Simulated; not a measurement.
**Quasiparticle gap of PtS2 (1T monolayer)**

How far does one-shot GW move the PBE gap of PtS2 (1T monolayer)?

Calculated with an electronic-structure code; PBE, then G0W0 on it, plane waves, PAW.

### 1. The structure

The cell holds 3 atoms: 1 Pt and 2 S. Cell: a = 3.541 Å, b = 3.541 Å, c = 28.200 Å, α = 90.0°, β = 90.0°, γ = 120.0°. Vacuum lies along c.

The structure was relaxed with PBE-D3(BJ). The runs that relaxed it are not among those shown. Spin-orbit coupling is left out unless a step names it. The default PAW set here is soft_2. Its files were made with PBE. The Coulomb interaction is cut off across the vacuum.

### 2. Bands along the symmetry lines

The cheap functional maps the bands first; the places of the edges decide which points the dearer methods must see.

This step: DFT, PBE, plane waves, PAW.

input.yaml reads:

```yaml
crystal:
  lattice:
    - [3.5414133322, 0.0, 0.0]
    - [-1.7707066661, 3.066953911, 0.0]
    - [0.0, 0.0, 28.2]
  atoms:
    - { symbol: Pt, position: [0.0, 0.0, 0.5] }
    - { symbol: S, position: [0.3333333333, 0.6666666667, 0.5440360165] }
    - { symbol: S, position: [0.6666666667, 0.3333333333, 0.4559639835] }
  periodic: [true, true, false]
kpoints:
  mp_grid: { grid: [6, 6, 1] }
  band_path:
    path:
      - [0, 0, 0]
      - [0.5, 0, 0]
      - [0.3333333333333, 0.3333333333333, 0]
      - [0, 0, 0]
    npoints: 10
hamiltonian:
  xc: pbe
scf:
  occupations: { method: fermi_dirac, width: 0.02 }
  n_extra_bands: 5
output:
  eigenvalues: true
  write_density: true
  write_potential: true
  elf: true
  volumetric_format: npy
```

Launch:

```sh
dft run input.yaml --threads 4 --pin off --max-ram 17510MiB --backend cpu --events-out ev --progress --plain --runs-dir out
```

Numbers of over 12 decimals in the logs are rounded to 6 here.

What it wrote:

```text
scf.n_extra_bands = 5 over 15 filled bands (N_el = 30.0): the run solves 20 bands
Engine: dft, aarch64-unknown-linux-gnu
Pseudopotentials: kind: paw
Pseudopotential: Pt, paw, valence charge 18, recommended cutoff 420 eV (normal), Pt.paw
Pseudopotential: S, paw, valence charge 6, recommended cutoff 420 eV (normal), S.paw
Functional definition: PBE
  parameter kappa = 0.804
  parameter beta = 0.066725
  exchange = pbe_x(kappa = kappa, mu = beta*pi^2/3)
  correlation = pbe_c(beta = beta)
Crystal: 3 atoms, lattice volume = 306.290 Å³
Basis set: ecut = 420 eV, 5945 PW (Γ)
Bands: 20, of which v1, the nominal top of the filled ones, is band 15 counted from 1 (14 counted from 0)
Symmetry: 12 space group operations
Space group: P-3m1 (ITA 164), of the structure as read, at distance tolerance 6.7e-5 Å
k-points: 7 of 36
Non-local potential: Pt, projectors of the file, l = 0: 3, l = 1: 2, l = 2: 2, l = 3: 1
Non-local potential: S, projectors of the file, l = 0: 2, l = 1: 2, l = 2: 2
PAW form: soft (Blöchl's): semilocal exchange-correlation on the pseudo side does not see the compensation charge
PAW one-centre angular grid: Pt, 590 points (default); XC on 64 Gauss nodes
PAW one-centre angular grid: S, 110 points (default); XC on 64 Gauss nodes
Initial density: superposition of atomic densities (neutral atoms: chi_scale 0, normalization atom), corrected by the library's trained network
Initial wavefunctions: pseudopotential atomic-orbital guess
Functional: x = pbe(κ = 0.804, μ = 0.219515), c = pbe(β = 0.066725)
SCF iter   1: F=—  HF=-14328.245941 eV  |F-HF|=—  |Δ(HF+E_count)|=         —  Δρ=1.20e-3  dr2=3.50e-3  ethr=1.77e-3  ⟨swp⟩=14.9  Hψ=1332  notcnv=0
preconditioner: auto → none  [insulator: Δε(μ)=2.086 eV  Ē_g=9.986 eV  σ=0.020 eV  W_gap=1.00  n_scr=16 (ndim 8)  ℏωp=10.0 eV  f_vac=0.779  D(μ)=0.00/eV (n_scr^D=0)  ε∞_Penn≈2.0]
SCF iter   2: F=—  HF=-14328.246205 eV  |F-HF|=—  |Δ(HF+E_count)|=   2.64e-4  Δρ=7.59e-4  dr2=1.96e-3  ethr=1.17e-5  ⟨swp⟩=4.6  Hψ=454  notcnv=0  defer=7
SCF iter   3: F=—  HF=-14328.246298 eV  |F-HF|=—  |Δ(HF+E_count)|=   9.31e-5  Δρ=4.91e-4  dr2=1.14e-3  ethr=6.53e-6  ⟨swp⟩=3.1  Hψ=290  notcnv=0  defer=7
SCF iter   4: F=—  HF=-14328.246259 eV  |F-HF|=—  |Δ(HF+E_count)|=   3.99e-5  Δρ=1.51e-4  dr2=3.27e-5  ethr=3.79e-6  ⟨swp⟩=2.9  Hψ=209  notcnv=0  defer=7
SCF iter   5: F=—  HF=-14328.246433 eV  |F-HF|=—  |Δ(HF+E_count)|=   1.75e-4  Δρ=3.80e-5  dr2=1.35e-6  ethr=1.09e-7  ⟨swp⟩=3.6  Hψ=327  notcnv=0  defer=7
SCF iter   6: F=—  HF=-14328.246439 eV  |F-HF|=—  |Δ(HF+E_count)|=   5.30e-6  Δρ=1.10e-5  dr2=3.59e-7  ethr=4.51e-9  ⟨swp⟩=3.1  Hψ=302  notcnv=0  defer=7
SCF iter   7: F=-14328.246439 eV  HF=-14328.246439 eV  |F-HF|=3.55e-8  |Δ(HF+E_count)|=   3.03e-8  Δρ=3.48e-6  dr2=4.23e-8  ethr=3.33e-10  ⟨swp⟩=12.7  Hψ=570  notcnv=0
SCF 1 converged in 7 iterations: F = -14328.246439 eV  dr2 = 4.23e-8
  greatest PAW one-centre occupation: 1.000 electrons in one spin orbital (limit 2), on the Pt atom at site 0 (counted from 0), in its partial waves of l = 0
NSCF: frozen V_eff on 31 k-points
WARN: The output density's exchange-correlation potential varies sharply where the density is thin. Do not read a vacuum level from v_tot or v_xc, or from such a field of the output density. On a cell that repeats whose density bears no net charge and no dipole along the vacuum's axis use v_es (v_loc + v_h of the components); under efield.dipole_correction with no amplitude use v_es + v_field, which holds any externa [...]
SCF converged after 7 iterations
Free energy (F): -14328.246439 eV
Harris-Foulkes:  -14328.246439 eV  (|F-HF|=3.55e-8)
Internal energy: -14328.246439 eV  (E = F + TS)
E sigma→0 (E₀):  -14328.246439 eV
Fermi energy:    -5.318832 eV
--- Per-component energies (eV) ---
  E_band       = -807.758741
  E_kinetic    = 849.620008
  E_local      = -47256.722164  (includes V_loc(G=0)·N_el)
  E_nonlocal   = 255.114197
  E_hartree    = 23059.524190
  E_xc         = -455.602127
  E_vxc        = -477.173239  (∫ρ·V_xc dr)
  E_paw        = -10653.850784  (= ΣΔE_a)
  E_vpaw       = -297.628611  (= ΣTr[D̂ρ^β])
  E_aug_tail   = 0.000193  (compensation charges beyond the density's cutoff)
  E_ewald      = 19873.670048
  E_smearing   = -0.000000  (= −TS)
  E_closure    = -0.000000  (closes the sum)
  Σ components = -14328.246439   (vs F -14328.246439, Δ=0.00e0)
--- Band table (eV; the first three rows and the last of 7) ---
  k-point 0: bands = [... 11 lower, -7.1732, -7.0611, -6.5935, -6.5935, -3.1058, -3.1058, -0.9144 (-0.9148°), -0.5601, ... 1 higher]
  k-point 1: bands = [... 11 lower, -8.0824, -6.6567, -6.5251, -6.3704, -4.2806, -3.4435, -0.2274 (-0.2288°), -0.0362, ... 1 higher]
  k-point 2: bands = [... 11 lower, -8.4692, -7.5315, -7.1655, -6.7920, -4.1520, -3.4839, -0.6156, 1.0071, ... 1 higher]
  k-point 6: bands = [... 11 lower, -8.8153, -8.6512, -7.0475, -7.0475, -4.1747, -4.1747, 0.5244, 2.6053, ... 1 higher]
  ° read free of the cell's end (the report's vacuum.weakly_bound_levels)
```

Elapsed: 2.8 s, on 4 threads of Arm Neoverse V1, shared host; peak memory 0.52 GiB.

The column dr2 measures how far the density is from self-consistency, as an energy; F and HF (Harris–Foulkes) agree once it is small.

This step gave:

```yaml
filled_bands: 15
gap: 1.820 eV
valence_top_at: k = (0.150, 0.000, 0.000)
conduction_bottom_at: k = (0.250, 0.000, 0.000)
least_direct_gap: 1.941 eV
cell_height: 28.20 Å
thickness_between_outer_atoms: 2.484 Å
ionisation_potential_top_face: 6.361 eV
electron_affinity_top_face: 4.541 eV
```

The gap is indirect, with the least direct gap 0.12 eV higher.

Electronic bands along the path, in eV, zero at the top of the highest nominally filled band:

| point | band 12 | band 13 | band 14 | band 15 | band 16 | band 17 | band 18 | band 19 |
| --- | --- | --- | --- | --- | --- | --- | --- | --- |
| Γ | -0.81 | -0.70 | -0.23 | -0.23 | 3.26 | 3.26 | 5.45 | 5.80 |
| halfway | -2.02 | -0.43 | -0.35 | -0.15 | 1.82 | 2.82 | 6.26 | 6.78 |
| M | -2.11 | -1.96 | -1.67 | -1.42 | 2.89 | 3.03 | 5.53 | 6.75 |
| halfway | -2.23 | -2.22 | -1.09 | -0.73 | 2.32 | 2.68 | 6.25 | 7.82 |
| K | -2.45 | -2.29 | -0.69 | -0.69 | 2.19 | 2.19 | 6.89 | 8.97 |
| halfway | -2.05 | -0.80 | -0.45 | 0.00 | 2.11 | 2.22 | 6.94 | 7.01 |
| Γ | -0.81 | -0.70 | -0.23 | -0.23 | 3.26 | 3.26 | 5.45 | 5.80 |

ELF in the ca plane at fractional y = 0.000, with atoms of Pt within 0.2 Å of it. It is the smooth field of the valence electrons, not physical close to the nuclei.

Values, 5 rows by 16 columns, each cell a mean:
```
0.00 0.00 0.00 0.00 0.00 0.00 0.05 0.25 0.56 0.44 0.15 0.02 0.00 0.00 0.00 0.00
0.00 0.00 0.00 0.00 0.00 0.06 0.34 0.51 0.30 0.39 0.49 0.21 0.02 0.00 0.00 0.00
0.00 0.00 0.00 0.00 0.01 0.12 0.56 0.65 0.27 0.46 0.68 0.38 0.04 0.00 0.00 0.00
0.00 0.00 0.00 0.00 0.00 0.03 0.23 0.40 0.35 0.36 0.37 0.13 0.01 0.00 0.00 0.00
0.00 0.00 0.00 0.00 0.00 0.00 0.03 0.26 0.63 0.51 0.13 0.01 0.00 0.00 0.00 0.00
```
Columns run along c (16.0 Å, from fractional 0.19 to 0.76 of the cell), rows up along a (3.5 Å). Atoms in or near the plane, at fractional coordinates: Pt at (0.50, 0.00).

Electrostatic potential energy in the ca plane at fractional y = 0.000, with atoms of Pt within 0.2 Å of it. With pseudopotentials it is smooth inside the atoms' cores, unlike the true potential.

Ten even steps from '0' (-49 eV) to '9' (0 eV), each cell a mean:
```
99999999999999999999960000389999999999999999
99999999999999999999984102789999999999999999
99999999999999999999988777889999999999999999
99999999999999999998888998888999999999999999
99999999999999999998888999888999999999999999
99999999999999999999888888888999999999999999
99999999999999999999987446889999999999999999
99999999999999999999971000589999999999999999
99999999999999999999860000389999999999999999
```
Columns run along c (16.0 Å, from fractional 0.19 to 0.76 of the cell; values clipped at the 3rd and 97th percentile), rows up along a (3.5 Å). Atoms in or near the plane, at fractional coordinates: Pt at (0.50, 0.00).

### 3. The quasiparticle correction

Now the one-shot GW correction: screening in the RPA, then the self-energy of the levels asked for.

This step: G0W0 on PBE, plane waves, PAW.

input.yaml, the sections that differ from step 2:

```yaml
kpoints:
  mp_grid: { grid: [6, 6, 1] }
scf:
  occupations: { method: fixed }
  convergence: { dr2_threshold: 1.0e-10 }
gw:
  n_empty_bands: 283
  ecut_chi: 55.0
  qp_bands: [v2, c2]
  qp_kpoints: band_edges
  screening: { model: contour_deformation }
# crystal, hamiltonian: as in step 2
# output: removed
```

What it wrote:

```text
[...]
Crystal: 3 atoms, lattice volume = 306.290 Å³
Basis set: ecut = 420 eV, 5945 PW (Γ)
Bands: 19, of which v1, the nominal top of the filled ones, is band 15 counted from 1 (14 counted from 0)
Symmetry: 12 space group operations
[...]
k-points: 7 of 36
[...]
SCF iter   1: F=—  HF=-14328.244903 eV  |F-HF|=—  |Δ(HF+E_count)|=         —  Δρ=1.19e-3  dr2=3.48e-3  ethr=1.77e-3  ⟨swp⟩=7.9  Hψ=874  notcnv=0  defer=13
[...]
SCF iter   8: F=-14328.246439 eV  HF=-14328.246439 eV  |F-HF|=3.27e-11  |Δ(HF+E_count)|=   1.03e-9  Δρ=2.42e-7  dr2=6.76e-11  ethr=1.00e-12  ⟨swp⟩=15.0  Hψ=1112  notcnv=0
SCF 1 converged in 8 iterations: F = -14328.246439 eV  dr2 = 6.76e-11
[...]
NSCF: frozen V_eff on 7 k-points
G₀W₀ screening: q 1/7
[... further progress lines ...]
SCF converged after 8 iterations
Free energy (F): -14328.246439 eV
[...]
Internal energy: -14328.246439 eV  (E = F + TS)
E sigma→0 (E₀):  -14328.246439 eV
Fermi energy:    -6.362947 eV
[...]
--- Band table (eV; the first three rows and the last of 7) ---
  k-point 0: bands = [... 11 lower, -7.1731, -7.0611, -6.5935, -6.5935, -3.1058, -3.1058, -0.9144, -0.5601]
  k-point 1: bands = [... 11 lower, -8.0823, -6.6567, -6.5250, -6.3704, -4.2805, -3.4435, -0.2273, -0.0362]
  k-point 2: bands = [... 11 lower, -8.4691, -7.5315, -7.1654, -6.7919, -4.1520, -3.4838, -0.6156, 1.0071]
  k-point 6: bands = [... 11 lower, -8.8152, -8.6512, -7.0474, -7.0474, -4.1747, -4.1747, 0.5244, 2.6054]
--- G₀W₀: contour deformation, 6 samples at zero and on the imaginary axis and 1 off it, 36 q-points, 283 empty bands' worth ---
  eigenvalues of the whole cell's RPA ε∞ on this k-mesh (on a slab, of 1 + 4πα/V) = 1.1519, 3.4696, 3.4696; static W/v taken at q = 0 is 0.503870
  gw.qp_kpoints: band_edges: 6 of 7 stored k-points solved, in 1 pass; an edge of the gap read off the rows below is read off those points alone
    valence top: of the k-points left out ik 3 came nearest to being solved in a further pass, in band 15 (counted from 1, as in the quasiparticle table): it holds the edge there only if its correction is more favourable than any solved in that band by at least 1.348 eV; those differ by 0.102 eV
    conduction bottom: of the k-points left out ik 3 came nearest to being solved in a further pass, in band 16 (counted from 1, as in the quasiparticle table): it holds the edge there only if its correction is more favourable than any solved in that band by at least 0.814 eV; those differ by 0.063 eV
    ik  band        ε_KS         Σx   Σc(E_QP)       V_xc       Z   E_QP_lin       E_QP  E_QP is
     0    14     -6.5935   -18.2928     1.7752   -16.3622  0.7179    -6.7496    -6.7489  root
     0    15     -6.5935   -18.2928     1.7752   -16.3622  0.7179    -6.7496    -6.7489  root
     0    16     -3.1058   -16.8861    -3.0973   -20.8476  0.6978    -2.1795    -2.2416  root
     0    17     -3.1058   -16.8861    -3.0973   -20.8476  0.6978    -2.1795    -2.2416  root
     1    14     -6.5250   -20.3722     2.1675   -18.0358  0.7202    -6.6948    -6.6939  root
     1    15     -6.3704   -23.1652     2.8290   -20.1057  0.7176    -6.6026    -6.6009  root
     1    16     -4.2805   -16.2363    -2.6403   -19.6776  0.7309    -3.4572    -3.4795  root
     1    17     -3.4435   -16.3765    -3.0699   -20.3299  0.7074    -2.5188    -2.5600  root
     2    14     -7.1654   -22.7295     2.8774   -19.6350  0.7127    -7.3841    -7.3825  root
     2    15     -6.7919   -22.1997     2.9169   -19.0254  0.7068    -7.0517    -7.0492  root
     2    16     -4.1520   -16.7782    -2.7674   -20.3620  0.7254    -3.3109    -3.3356  root
     2    17     -3.4838   -16.3779    -3.1477   -20.4144  0.7056    -2.5537    -2.5950  root
     4    14     -6.8149   -24.6125     3.3024   -21.0660  0.7095    -7.0611    -7.0590  root
     4    15     -6.3629   -20.7687     2.3987   -18.1472  0.7166    -6.5873    -6.5858  root
     4    16     -4.2518   -15.3916    -2.8236   -19.0198  0.7272    -3.4238    -3.4472  root
     4    17     -4.1367   -16.5923    -2.9033   -20.3449  0.7250    -3.2599    -3.2874  root
     5    14     -7.6222   -22.7172     3.3509   -19.0941  0.6894    -7.8980    -7.8943  root
     5    15     -6.7940   -23.4666     3.0402   -20.1881  0.7115    -7.0342    -7.0322  root
     5    16     -4.1827   -16.0050    -2.8158   -19.6329  0.7243    -3.3459    -3.3706  root
     5    17     -3.6547   -17.1639    -3.2379   -21.2894  0.7098    -2.7292    -2.7671  root
     6    14     -7.0474   -25.6555     3.6213   -21.7795  0.7058    -7.3045    -7.3021  root
     6    15     -7.0474   -25.6555     3.6213   -21.7795  0.7058    -7.3045    -7.3021  root
     6    16     -4.1747   -16.2263    -2.9963   -20.0620  0.7223    -3.3081    -3.3353  root
     6    17     -4.1747   -16.2263    -2.9963   -20.0620  0.7223    -3.3081    -3.3353  root
```

Elapsed: 56 s, on 4 threads; peak memory 1.6 GiB.

This step gave:

```yaml
bands_summed: 298
plane_waves_in_the_screening_matrix: 287
q_points_in_the_mesh: 36
g0w0_gap_on_the_mesh: 3.106 eV
k_of_the_valence_top: 0.1667, 0.1667, 0
k_of_the_conduction_bottom: 0, 0.1667, 0
starting_gap_on_the_mesh: 2.082 eV
z_at_the_valence_top: 0.7166
z_at_the_conduction_bottom: 0.7309
least_direct_g0w0_gap_on_the_computed_points: 3.121 eV
```

The gap on the mesh goes from 2.08 eV to 3.11 eV, a correction of +1.02 eV. Between the two edge states, bare exchange in place of the xc potential would open the gap by 6.06 eV, and correlation takes back 5.04 eV. The start differs from the 1.82 eV found before because this mesh misses an edge.

(Part 1 of 2 ends here.)

[Paths, hosts, dates, memory and timing lines, banners, echoed tables and standing remarks are left out of the program output.]

[Logs are printed without paths, hosts, clocks, repeated set-up lines and the standing remarks that a program may print on its own settings, such as how far it seeks lower states.]

[Runs of the session that timed out or met a known fault of the program may be left out.]

[Cells called generated may have been cut or substituted from an entry of the Crystallography Open Database or the Materials Project.]

[Hosts, paths, dates, database ids (printed as entryN), source tags and the programs' standing remarks are cut or masked in the printed files.]
